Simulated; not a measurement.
# La2O3 (P-3m1): modes against biaxial strain in the (0001) plane, that of a and b

Aim: how do the optical modes of La2O3 (P-3m1) shift and split under this strain?

Calculated with an electronic-structure code; DFT LDA, scalar-relativistic, plane waves, PAW; PAW set soft_1.

### 1. The structure

The structure is trigonal, space group P-3m1 (No. 164). The conventional cell has a = 3.931 Å, b = 3.931 Å, c = 6.112 Å, α = 90.00°, β = 90.00°, γ = 120.00°. Nearest to O lie 4 La at 2.36 to 2.44 Å. Nearest to O lie 6 La at 2.72 Å. Nearest to La lie 7 O at 2.36 to 2.72 Å. Farther neighbours and most contacts between anions are not listed.

As a file:

```cif
data_structure
_symmetry_space_group_name_H-M 'P 1'
_symmetry_Int_Tables_number 1
_cell_length_a 3.9308
_cell_length_b 3.9308
_cell_length_c 6.1120
_cell_angle_alpha 90.000
_cell_angle_beta 90.000
_cell_angle_gamma 120.000
_cell_volume 81.78
loop_
_atom_site_label
_atom_site_type_symbol
_atom_site_fract_x
_atom_site_fract_y
_atom_site_fract_z
_atom_site_occupancy
O1 O 0.66667 0.33333 0.35411 1
O2 O 0.33333 0.66667 0.64589 1
O3 O 0.00000 0.00000 0.00000 1
La4 La 0.66667 0.33333 0.75376 1
La5 La 0.33333 0.66667 0.24624 1
```

### 2. Bringing the structure to rest

Harmonic phonons are second derivatives at a point where the forces vanish, and they are wanted at zero stress, so atoms and cell are relaxed first.

Contents of input.yaml:

```yaml
crystal:
  lattice:
    - [3.930777878, 0.0, 0.0]
    - [-1.965388939, 3.404153499, 0.0]
    - [0.0, 0.0, 6.11195352]
  atoms:
    - { symbol: O, position: [0.66666667, 0.33333333, 0.35410935] }
    - { symbol: O, position: [0.33333333, 0.66666667, 0.64589065] }
    - { symbol: O, position: [0.0, 0.0, 0.0] }
    - { symbol: La, position: [0.66666667, 0.33333333, 0.75376432] }
    - { symbol: La, position: [0.33333333, 0.66666667, 0.24623568] }
kpoints:
  mp_grid: { grid: [9, 9, 4] }
hamiltonian:
  xc: lda
  pseudopotentials: { kind: paw, paw: { folder: soft_1 }, xc_functional: pbe }
scf:
  occupations: { method: gaussian, width: 0.02 }
output:
  forces: true
  stress: true
  eigenvalues: true
relax:
  adjacent_minimum: "off"
  f_tol: 0.005
  max_steps: 80
  cell: { stress_tol: 0.05 }
```

Run with:

```
$ dft run input.yaml --threads 8 --pin off --max-ram 16384MiB --backend cpu --events-out ev --progress --plain --runs-dir out
```

Numbers of over 12 decimals in the logs are rounded to 6 here.

Output:

```text
Engine: dft, aarch64-unknown-linux-gnu
Pseudopotentials: kind: paw
Pseudopotential: O, paw, valence charge 6, recommended cutoff 420 eV (normal), soft_1/O.paw
Pseudopotential: La, paw, valence charge 11, recommended cutoff 420 eV (normal), soft_1/La.paw
Functional definition: SPW92
  exchange = slater_x
  correlation = pw_c
Crystal: 5 atoms, lattice volume = 81.784 Å³
Basis set: ecut = 420 eV, 1641 PW (Γ)
Bands: 25, of which v1, the nominal top of the filled ones, is band 20 counted from 1 (19 counted from 0)
Symmetry: 12 space group operations
Space group: P-3m1 (ITA 164), of the structure as read, at distance tolerance 4.3e-5 Å
k-points: 43 of 324
Non-local potential: O, projectors of the file, l = 0: 2, l = 1: 2, l = 2: 1
Non-local potential: La, projectors of the file, l = 0: 3, l = 1: 2, l = 2: 2, l = 3: 3
PAW form: soft (Blöchl's): semilocal exchange-correlation on the pseudo side does not see the compensation charge
PAW frozen core: O, regenerated for the run's functional, and the local potential with it (the file was generated under x = pbe(κ = 0.804, μ = 0.219515), c = pbe(β = 0.066725))
PAW frozen core: La, regenerated for the run's functional, and the local potential with it (the file was generated under x = pbe(κ = 0.804, μ = 0.219515), c = pbe(β = 0.066725))
PAW one-centre angular grid: O, 110 points (default); XC on 64 Gauss nodes
PAW one-centre angular grid: La, 590 points (default); XC on 64 Gauss nodes
Initial density: superposition of atomic densities (chi_scale 0.1, normalization cell, long waves kept (reshape's long-wave potential 0.03 eV rms))
Initial wavefunctions: pseudopotential atomic-orbital guess
Functional: x = slater, c = lda
SCF iter   1: F=—  HF=-13829.049818 eV  |F-HF|=—  |Δ(HF+E_count)|=         —  Δρ=7.46e-2  dr2=4.25e0  ethr=3.10e-3  ⟨swp⟩=5.1  Hψ=4833  notcnv=0
preconditioner: auto → Resta (q_TF=auto, 2.422 Å⁻¹)  ε∞=5.7  [insulator: Δε(μ)=2.740 eV  Ē_g=11.373 eV  σ=0.020 eV  W_gap=1.00  n_scr=22 (ndim 8)  ℏωp=24.6 eV  f_vac=0.000  D(μ)=0.00/eV (n_scr^D=0)  ε∞_Penn≈5.7]
SCF iter   2: F=—  HF=-13828.442259 eV  |F-HF|=—  |Δ(HF+E_count)|=   6.08e-1  Δρ=3.64e-2  dr2=1.25e0  ethr=3.10e-3  ⟨swp⟩=5.6  Hψ=2949  notcnv=0  defer=45
SCF iter   3: F=—  HF=-13828.277008 eV  |F-HF|=—  |Δ(HF+E_count)|=   1.65e-1  Δρ=1.61e-2  dr2=2.90e-1  ethr=3.10e-3  ⟨swp⟩=2.6  Hψ=1961  notcnv=0  defer=43
SCF iter   4: F=—  HF=-13828.235654 eV  |F-HF|=—  |Δ(HF+E_count)|=   4.14e-2  Δρ=6.14e-3  dr2=3.37e-2  ethr=7.24e-4  ⟨swp⟩=4.5  Hψ=2040  notcnv=0  defer=43
SCF iter   5: F=—  HF=-13828.231747 eV  |F-HF|=—  |Δ(HF+E_count)|=   3.91e-3  Δρ=3.86e-3  dr2=1.21e-2  ethr=8.42e-5  ⟨swp⟩=4.5  Hψ=2272  notcnv=0  defer=43
SCF iter   6: F=—  HF=-13828.230365 eV  |F-HF|=—  |Δ(HF+E_count)|=   1.38e-3  Δρ=1.10e-3  dr2=1.03e-3  ethr=3.03e-5  ⟨swp⟩=3.3  Hψ=1711  notcnv=0  defer=43
SCF iter   7: F=—  HF=-13828.230780 eV  |F-HF|=—  |Δ(HF+E_count)|=   4.15e-4  Δρ=2.26e-4  dr2=5.10e-5  ethr=2.57e-6  ⟨swp⟩=3.2  Hψ=2020  notcnv=0  defer=43
SCF iter   8: F=—  HF=-13828.230786 eV  |F-HF|=—  |Δ(HF+E_count)|=   5.42e-6  Δρ=3.84e-5  dr2=1.68e-6  ethr=1.28e-7  ⟨swp⟩=2.4  Hψ=1886  notcnv=0  defer=43
SCF iter   9: F=-13828.230786 eV  HF=-13828.230786 eV  |F-HF|=2.62e-8  |Δ(HF+E_count)|=   1.02e-7  Δρ=8.24e-6  dr2=5.47e-8  ethr=2.50e-10  ⟨swp⟩=16.2  Hψ=8076  notcnv=0
SCF 1 converged in 9 iterations: F = -13828.230786 eV  dr2 = 5.47e-8
  greatest PAW one-centre occupation: 0.972 electrons in one spin orbital (limit 2), on the La atom at site 4 (counted from 0), in its partial waves of l = 0
relax step   1: F+E_penalty+E_count = -13828.23078586 eV  Δ(F+E_penalty+E_count) = +0.000e0 eV  max|allowed force component| = 1.684e-1 eV/Å  Δτ_max = 0.0000 Å  P = -6.303 GPa  Ω = 81.784 Å³  (9 SCF iters, dr2 threshold 1.00e-7 eV, accepted)
Crystal: 5 atoms, lattice volume = 72.686 Å³
Basis set: ecut = 420 eV, 1435 PW (Γ)
Initial density: handed on by an earlier stage of this run
Initial wavefunctions: those handed on with the density
iter 1 solved again at ethr=4.39e-4 eV; its pass at ethr=3.10e-3 eV (dr2=1.76e-1 eV) is discarded
SCF iter   1: F=—  HF=-13828.206711 eV  |F-HF|=—  |Δ(HF+E_count)|=         —  Δρ=1.11e-2  dr2=1.78e-1  ethr=4.39e-4  ⟨swp⟩=1.3  Hψ=9801  notcnv=0
preconditioner: auto → Resta (q_TF=auto, 2.470 Å⁻¹)  ε∞=5.2  [insulator: Δε(μ)=3.576 eV  Ē_g=12.687 eV  σ=0.020 eV  W_gap=1.00  n_scr=22 (ndim 8)  ℏωp=26.1 eV  f_vac=0.005  D(μ)=0.00/eV (n_scr^D=0)  ε∞_Penn≈5.2]
SCF iter   2: F=—  HF=-13828.167861 eV  |F-HF|=—  |Δ(HF+E_count)|=   3.88e-2  Δρ=5.31e-3  dr2=3.66e-2  ethr=4.39e-4  ⟨swp⟩=4.3  Hψ=1984  notcnv=0
SCF iter   3: F=—  HF=-13828.158660 eV  |F-HF|=—  |Δ(HF+E_count)|=   9.20e-3  Δρ=3.48e-3  dr2=1.20e-2  ethr=9.15e-5  ⟨swp⟩=4.3  Hψ=2290  notcnv=0  defer=4
SCF iter   4: F=—  HF=-13828.156136 eV  |F-HF|=—  |Δ(HF+E_count)|=   2.52e-3  Δρ=8.92e-4  dr2=7.41e-4  ethr=3.00e-5  ⟨swp⟩=4.0  Hψ=1943  notcnv=0  defer=8
SCF iter   5: F=—  HF=-13828.155978 eV  |F-HF|=—  |Δ(HF+E_count)|=   1.58e-4  Δρ=1.64e-4  dr2=2.42e-5  ethr=1.85e-6  ⟨swp⟩=3.3  Hψ=2236  notcnv=0  defer=26
SCF iter   6: F=—  HF=-13828.155985 eV  |F-HF|=—  |Δ(HF+E_count)|=   6.45e-6  Δρ=6.31e-5  dr2=2.29e-6  ethr=6.04e-8  ⟨swp⟩=2.9  Hψ=2079  notcnv=0  defer=26
SCF iter   7: F=—  HF=-13828.155985 eV  |F-HF|=—  |Δ(HF+E_count)|=   4.43e-7  Δρ=6.32e-5  dr2=2.45e-6  ethr=1.25e-9  ⟨swp⟩=10.5  Hψ=6492  notcnv=0
SCF iter   8: F=-13828.155985 eV  HF=-13828.155985 eV  |F-HF|=8.66e-10  |Δ(HF+E_count)|=   4.85e-7  Δρ=7.20e-6  dr2=2.65e-8  ethr=1.25e-9  ⟨swp⟩=4.5  Hψ=4856  notcnv=0
SCF 2 converged in 8 iterations: F = -13828.155985 eV  dr2 = 2.65e-8
relax step   2: F+E_penalty+E_count = -13828.15598458 eV  Δ(F+E_penalty+E_count) = +7.480e-2 eV  max|allowed force component| = 4.446e-1 eV/Å  Δτ_max = 0.0558 Å  P = +10.497 GPa  Ω = 72.686 Å³  energy of the carried Pulay correction = +2.322e-2 eV  (8 SCF iters, dr2 threshold 5.00e-7 eV, rejected (line search))
Crystal: 5 atoms, lattice volume = 78.244 Å³
Basis set: ecut = 420 eV, 1533 PW (Γ)
iter 1 solved again at ethr=3.11e-4 eV; its pass at ethr=3.10e-3 eV (dr2=1.24e-1 eV) is discarded
SCF iter   1: F=—  HF=-13828.349386 eV  |F-HF|=—  |Δ(HF+E_count)|=         —  Δρ=8.84e-3  dr2=1.26e-1  ethr=3.11e-4  ⟨swp⟩=1.9  Hψ=9256  notcnv=0
preconditioner: auto → Resta (q_TF=auto, 2.440 Å⁻¹)  ε∞=5.0  [insulator: Δε(μ)=3.541 eV  Ē_g=12.525 eV  σ=0.020 eV  W_gap=1.00  n_scr=22 (ndim 8)  ℏωp=25.2 eV  f_vac=0.023  D(μ)=0.00/eV (n_scr^D=0)  ε∞_Penn≈5.0]
SCF iter   2: F=—  HF=-13828.323767 eV  |F-HF|=—  |Δ(HF+E_count)|=   2.56e-2  Δρ=4.48e-3  dr2=2.49e-2  ethr=3.11e-4  ⟨swp⟩=4.8  Hψ=2153  notcnv=0
SCF iter   3: F=—  HF=-13828.317806 eV  |F-HF|=—  |Δ(HF+E_count)|=   5.96e-3  Δρ=2.52e-3  dr2=8.94e-3  ethr=6.24e-5  ⟨swp⟩=3.6  Hψ=2340  notcnv=0  defer=23
SCF iter   4: F=—  HF=-13828.315738 eV  |F-HF|=—  |Δ(HF+E_count)|=   2.07e-3  Δρ=6.47e-4  dr2=4.40e-4  ethr=2.24e-5  ⟨swp⟩=3.4  Hψ=2012  notcnv=0  defer=29
SCF iter   5: F=—  HF=-13828.315631 eV  |F-HF|=—  |Δ(HF+E_count)|=   1.07e-4  Δρ=1.64e-4  dr2=2.43e-5  ethr=1.10e-6  ⟨swp⟩=2.7  Hψ=2031  notcnv=0  defer=30
SCF iter   6: F=—  HF=-13828.315638 eV  |F-HF|=—  |Δ(HF+E_count)|=   6.81e-6  Δρ=2.10e-4  dr2=2.67e-5  ethr=6.08e-8  ⟨swp⟩=2.0  Hψ=1819  notcnv=0  defer=30
SCF iter   7: F=—  HF=-13828.315633 eV  |F-HF|=—  |Δ(HF+E_count)|=   5.11e-6  Δρ=2.30e-5  dr2=4.74e-7  ethr=6.08e-8  ⟨swp⟩=2.0  Hψ=1683  notcnv=0  defer=30
SCF iter   8: F=—  HF=-13828.315633 eV  |F-HF|=—  |Δ(HF+E_count)|=   4.78e-8  Δρ=3.97e-6  dr2=1.38e-8  ethr=1.19e-9  ⟨swp⟩=2.0  Hψ=1787  notcnv=0  defer=30
SCF iter   9: F=—  HF=-13828.315633 eV  |F-HF|=—  |Δ(HF+E_count)|=   6.68e-9  Δρ=6.31e-7  dr2=3.16e-10  ethr=3.45e-11  ⟨swp⟩=2.7  Hψ=1880  notcnv=0  defer=30
SCF iter  10: F=-13828.315633 eV  HF=-13828.315633 eV  |F-HF|=3.64e-12  |Δ(HF+E_count)|=  1.16e-10  Δρ=1.27e-7  dr2=1.24e-11  ethr=1.00e-12  ⟨swp⟩=12.2  Hψ=6080  notcnv=0
SCF 3 converged in 10 iterations: F = -13828.315633 eV  dr2 = 1.24e-11
relax step   3: F+E_penalty+E_count = -13828.31563300 eV  Δ(F+E_penalty+E_count) = -8.485e-2 eV  max|allowed force component| = 4.986e-2 eV/Å  Δτ_max = 0.0108 Å  P = -0.625 GPa  Ω = 78.244 Å³  energy of the carried Pulay correction = +8.720e-3 eV  (10 SCF iters, accepted)
[...]
relax step   4: F+E_penalty+E_count = -13828.31773818 eV  Δ(F+E_penalty+E_count) = -2.105e-3 eV  max|allowed force component| = 2.657e-2 eV/Å  Δτ_max = 0.0035 Å  P = +0.056 GPa  Ω = 77.810 Å³  energy of the carried Pulay correction = +9.814e-3 eV  (6 SCF iters, dr2 threshold 5.00e-7 eV, accepted)
[...]
relax step   5: F+E_penalty+E_count = -13828.31794241 eV  Δ(F+E_penalty+E_count) = -2.042e-4 eV  max|allowed force component| = 7.022e-3 eV/Å  Δτ_max = 0.0013 Å  P = +0.005 GPa  Ω = 77.814 Å³  energy of the carried Pulay correction = +9.803e-3 eV  (5 SCF iters, dr2 threshold 8.01e-8 eV, accepted)
[...]
relax step   6: F+E_penalty+E_count = -13828.31793307 eV  Δ(F+E_penalty+E_count) = +9.340e-6 eV  max|allowed force component| = 1.803e-3 eV/Å  Δτ_max = 0.0008 Å  P = -0.002 GPa  Ω = 77.822 Å³  energy of the carried Pulay correction = +9.784e-3 eV  (5 SCF iters, dr2 threshold 3.08e-9 eV, accepted)
[...]
relax step   7: F+E_penalty+E_count = -13828.31068148 eV  Δ(F+E_penalty+E_count) = +7.252e-3 eV  max|allowed force component| = 1.919e-3 eV/Å  Δτ_max = 0.0000 Å  P = -0.179 GPa  Ω = 77.822 Å³  stress off target by 2.02e-1 GPa  SCF on the basis re-selected at this cell (its energy is not comparable with the rows above)  (7 SCF iters)
[...]
relax step   8: F+E_penalty+E_count = -13828.31101946 eV  Δ(F+E_penalty+E_count) = -3.380e-4 eV  max|allowed force component| = 5.104e-4 eV/Å  Δτ_max = 0.0006 Å  P = -0.004 GPa  Ω = 77.713 Å³  energy of the carried Pulay correction = +2.714e-4 eV  (5 SCF iters, dr2 threshold 1.02e-7 eV, accepted)
iter 1 solved again at ethr=5.03e-8 eV; its pass at ethr=3.10e-3 eV (dr2=2.01e-5 eV) is discarded
SCF iter   1: F=—  HF=-13828.310757 eV  |F-HF|=—  |Δ(HF+E_count)|=         —  Δρ=9.95e-6  dr2=1.57e-8  ethr=5.03e-8  ⟨swp⟩=4.1  Hψ=8609  notcnv=0
preconditioner: auto → Resta (q_TF=auto, 2.442 Å⁻¹)  ε∞=5.1  [insulator: Δε(μ)=3.761 eV  Ē_g=12.527 eV  σ=0.020 eV  W_gap=1.00  n_scr=22 (ndim 8)  ℏωp=25.3 eV  f_vac=0.016  D(μ)=0.00/eV (n_scr^D=0)  ε∞_Penn≈5.1]
SCF iter   2: F=—  HF=-13828.310758 eV  |F-HF|=—  |Δ(HF+E_count)|=   2.26e-7  Δρ=5.18e-6  dr2=5.22e-9  ethr=3.92e-11  ⟨swp⟩=3.0  Hψ=2057  notcnv=0
SCF iter   3: F=—  HF=-13828.310758 eV  |F-HF|=—  |Δ(HF+E_count)|=   1.60e-9  Δρ=2.00e-6  dr2=2.77e-9  ethr=1.30e-11  ⟨swp⟩=2.0  Hψ=1462  notcnv=0
SCF iter   4: F=—  HF=-13828.310758 eV  |F-HF|=—  |Δ(HF+E_count)|=  4.11e-10  Δρ=4.52e-7  dr2=1.98e-10  ethr=6.92e-12  ⟨swp⟩=2.0  Hψ=1644  notcnv=0
SCF iter   5: F=-13828.310758 eV  HF=-13828.310758 eV  |F-HF|=1.46e-11  |Δ(HF+E_count)|=  2.91e-11  Δρ=2.02e-7  dr2=4.68e-11  ethr=1.00e-12  ⟨swp⟩=7.4  Hψ=4736  notcnv=0
SCF 9 converged in 5 iterations: F = -13828.310758 eV  dr2 = 4.68e-11
relax step   9: F+E_penalty+E_count = -13828.31075762 eV  Δ(F+E_penalty+E_count) = +2.618e-4 eV  max|allowed force component| = 5.042e-4 eV/Å  Δτ_max = 0.0000 Å  P = -0.007 GPa  Ω = 77.713 Å³  stress off target by 1.23e-2 GPa  SCF on the basis re-selected at this cell (its energy is not comparable with the rows above)  (5 SCF iters)
basis re-selected at this cell: Δ(F+E_penalty+E_count) = +2.618e-4 eV, ΔP = -0.003 GPa vs the last step (what re-selecting the basis moved, of the pressure what is left beyond the Pulay correction that the steps carried, after the strain that the cell walked since its last selection, with what the two solves' SCF thresholds leave and, on support functions, any second-order correction that the steps lacked; it is no m [...]
SCF converged after 5 iterations
Free energy (F): -13828.310758 eV
Harris-Foulkes:  -13828.310758 eV  (|F-HF|=1.46e-11)
Internal energy: -13828.310758 eV  (E = F + TS)
E sigma→0 (E₀):  -13828.310758 eV
Fermi energy:    11.847109 eV
--- Per-component energies (eV) ---
  E_band       = 7.418177
  E_kinetic    = 882.283244
  E_local      = -1435.583105  (includes V_loc(G=0)·N_el)
  E_nonlocal   = 344.663227
  E_hartree    = 534.720997
  E_xc         = -499.664491
  E_vxc        = -567.317559  (∫ρ·V_xc dr)
  E_paw        = -10943.283416  (= ΣΔE_a)
  E_vpaw       = -286.071967  (= ΣTr[D̂ρ^β])
  E_aug_tail   = 0.002342  (compensation charges beyond the density's cutoff)
  E_ewald      = -2712.383972
  E_core_change = 0.934417  (= ΣΔE_core)
  E_smearing   = -0.000000  (= −TS)
  E_closure    = -0.000000  (closes the sum)
  Σ components = -13828.310758   (vs F -13828.310758, Δ=0.00e0)
--- Forces (eV/Å), atoms counted from 1 ---
  atom   1  O      0.00000000     0.00000000    -0.00050420
  atom   2  O     -0.00000000     0.00000000     0.00050420
  atom   3  O      0.00000000     0.00000000     0.00000000
  atom   4  La    -0.00000000     0.00000000     0.00022534
  atom   5  La    -0.00000000     0.00000000    -0.00022534
  max |Σ_I F_I| component: 4.86e-17 eV/Å
--- Stress (GPa, compression-positive) ---
       -0.004838      -0.000000       0.000000
        0.000000      -0.004838      -0.000000
        0.000000      -0.000000      -0.012258
  P = ⅓ Tr σ = -0.0073 GPa (-0.073 kbar)
--- Band table (eV; the first three rows and the last of 43) ---
  k-point 0: bands = [... 16 lower, 8.1394, 9.4969, 9.4969, 9.7828, 14.2551, 14.4892, 14.4892, 15.3343, ... 1 higher]
  k-point 1: bands = [... 16 lower, 8.5777, 9.4538, 9.5586, 9.5586, 14.4122, 14.5806, 14.5806, 15.2826, ... 1 higher]
  k-point 2: bands = [... 16 lower, 8.8611, 9.0495, 9.6308, 9.6308, 14.6670, 14.6670, 14.6709, 15.0697, ... 1 higher]
  k-point 42: bands = [... 16 lower, 9.3760, 9.6836, 9.6836, 9.7764, 14.1854, 14.8317, 14.9745, 14.9745, ... 1 higher]
--- Relaxed structure (7 steps of the walk, 6 accepted, 2 SCFs on fresh bases) ---
  F+E_penalty+E_count = -13828.31075762 eV   max|allowed force component| = 5.042e-4 eV/Å   (the final SCF, on the basis selected at the relaxed cell)
  cell:  # Å, volume = 77.7128 Å³
    - [3.883042, 0, -1.9358178879870334e-17]
    - [-1.941521, 3.362813, 9.679089439935167e-18]
    - [-3.009996830589124e-17, 0, 5.951384]
  atoms:
    - { symbol: O, position: [0.666667, 0.333333, 0.353420] }
    - { symbol: O, position: [0.333333, 0.666667, 0.646580] }
    - { symbol: O, position: [0, 0, 0] }
    - { symbol: La, position: [0.666667, 0.333333, 0.756017] }
    - { symbol: La, position: [0.333333, 0.666667, 0.243983] }
```

It took 17 s on 8 threads of Arm Neoverse N1, shared host; peak memory 0.51 GiB.

Relaxation path:

| step | energy less that of the first step (eV) | largest force component (eV/Å) | pressure (GPa) | volume (Å³) |
| --- | --- | --- | --- | --- |
| 1 | 0.0000 | 0.1684 | -6.30 | 81.78 |
| 2 | 0.0748 | 0.4446 | 10.50 | 72.69 |
| 3 | -0.0848 | 0.0499 | -0.62 | 78.24 |
| 4 | -0.0870 | 0.0266 | 0.06 | 77.81 |
| 5 | -0.0872 | 0.0070 | 0.00 | 77.81 |
| 6 | -0.0871 | 0.0018 | 0.00 | 77.82 |
| 7* | -0.0799 | 0.0019 | -0.18 | 77.82 |
| 8 | -0.0802 | 0.0005 | 0.00 | 77.71 |
| 9* | -0.0800 | 0.0005 | -0.01 | 77.71 |

Relaxation steps marked * repeat the geometry before them on a plane-wave basis chosen anew for their cell, so energy and pressure can jump there. Relaxation step 2 was tried and not accepted.

Forces are held to the 12 operations that the run works with; a distortion that breaks them can't arise in this run.

| conventional cell, symmetrised | before | after | change |
| --- | --- | --- | --- |
| a (Å) | 3.931 | 3.883 | -1.2 % |
| b (Å) | 3.931 | 3.883 | -1.2 % |
| c (Å) | 6.112 | 5.951 | -2.6 % |
| volume (Å³/atom) | 16.36 | 15.54 | -5.0 % |

The atoms that moved most (Å, as changes of fractional coordinates times the final cell):

| atom | dx | dy | dz | length |
| --- | --- | --- | --- | --- |
| La4 | 0.000 | 0.000 | 0.013 | 0.013 |
| La5 | 0.000 | 0.000 | -0.013 | 0.013 |

The relaxed structure:

```cif
data_structure
_symmetry_space_group_name_H-M 'P 1'
_symmetry_Int_Tables_number 1
_cell_length_a 3.8830
_cell_length_b 3.8830
_cell_length_c 5.9514
_cell_angle_alpha 90.000
_cell_angle_beta 90.000
_cell_angle_gamma 120.000
_cell_volume 77.71
loop_
_atom_site_label
_atom_site_type_symbol
_atom_site_fract_x
_atom_site_fract_y
_atom_site_fract_z
_atom_site_occupancy
O1 O 0.66667 0.33333 0.35342 1
O2 O 0.33333 0.66667 0.64658 1
O3 O 0.00000 0.00000 0.00000 1
La4 La 0.66667 0.33333 0.75602 1
La5 La 0.33333 0.66667 0.24398 1
```

Numbers from this step:

- pressure: -0.007312 GPa
- gap on the k-mesh: 3.761 eV
- volume per atom: 15.54 Å³

In this step the volume went from 16.36 to 15.54 Å³/atom.

### 3. Tight relaxation

Phonons need small forces and stress, so the relaxation is finished with tight tolerances on 9×9×4 k points.

input.yaml, the sections that differ from step 2:

```yaml
crystal:
  lattice:
    - [3.8830423842, 0.0, 0.0]
    - [-1.9415211921, 3.3628133487, 0.0]
    - [0.0, 0.0, 5.9513835811]
  atoms:
    - { symbol: O, position: [0.6666666667, 0.3333333333, 0.3534203769] }
    - { symbol: O, position: [0.3333333333, 0.6666666667, 0.6465796231] }
    - { symbol: O, position: [0.0, 0.0, 0.0] }
    - { symbol: La, position: [0.6666666667, 0.3333333333, 0.7560169117] }
    - { symbol: La, position: [0.3333333333, 0.6666666667, 0.2439830883] }
scf:
  occupations: { method: fixed }
relax:
  adjacent_minimum: "off"
  f_tol: 0.001
  max_steps: 60
  cell: { stress_tol: 0.01 }
# kpoints, hamiltonian, output: as in step 2
```

Output:

```text
[...]
Crystal: 5 atoms, lattice volume = 77.713 Å³
Basis set: ecut = 420 eV, 1519 PW (Γ)
Bands: 25, of which v1, the nominal top of the filled ones, is band 20 counted from 1 (19 counted from 0)
Symmetry: 12 space group operations
[...]
k-points: 43 of 324
[...]
cell:  # Å, volume = 77.7068 Å³
    - [3.883107, 0.0, 0.0]
    - [-1.941553, 3.362869, 0]
    - [0.0, 0, 5.950725]
  atoms:
    - { symbol: O, position: [0.666667, 0.333333, 0.353389] }
    - { symbol: O, position: [0.333333, 0.666667, 0.646611] }
    - { symbol: O, position: [0, 0, 0] }
    - { symbol: La, position: [0.666667, 0.333333, 0.756029] }
    - { symbol: La, position: [0.333333, 0.666667, 0.243971] }
[key lines of the parts left out:]
SCF converged after 5 iterations
Free energy (F): -13828.310781 eV
Fermi energy:    9.967765 eV
P = ⅓ Tr σ = -0.0003 GPa (-0.003 kbar)
```

Run time: 6.9 s. Hardware: 8 threads; peak memory 0.49 GiB.

Little changed from the start: no atom moved by 0.005 Å and no cell edge by 0.1 %.

Numbers from this step:

- pressure: -3.14e-4 GPa

The largest force component left is 0.45 meV/Å and the pressure is 0.000 GPa, within the tolerances set. The cell now holds 15.54 Å³/atom.

[end of part 1 of 3]

[Logs are printed without paths, hosts, clocks, repeated set-up lines and the standing remarks that a program may print on its own settings, such as how far it seeks lower states.]

[Hosts, paths, dates, database ids (printed as entryN), source tags and the programs' standing remarks are cut or masked in the printed files.]
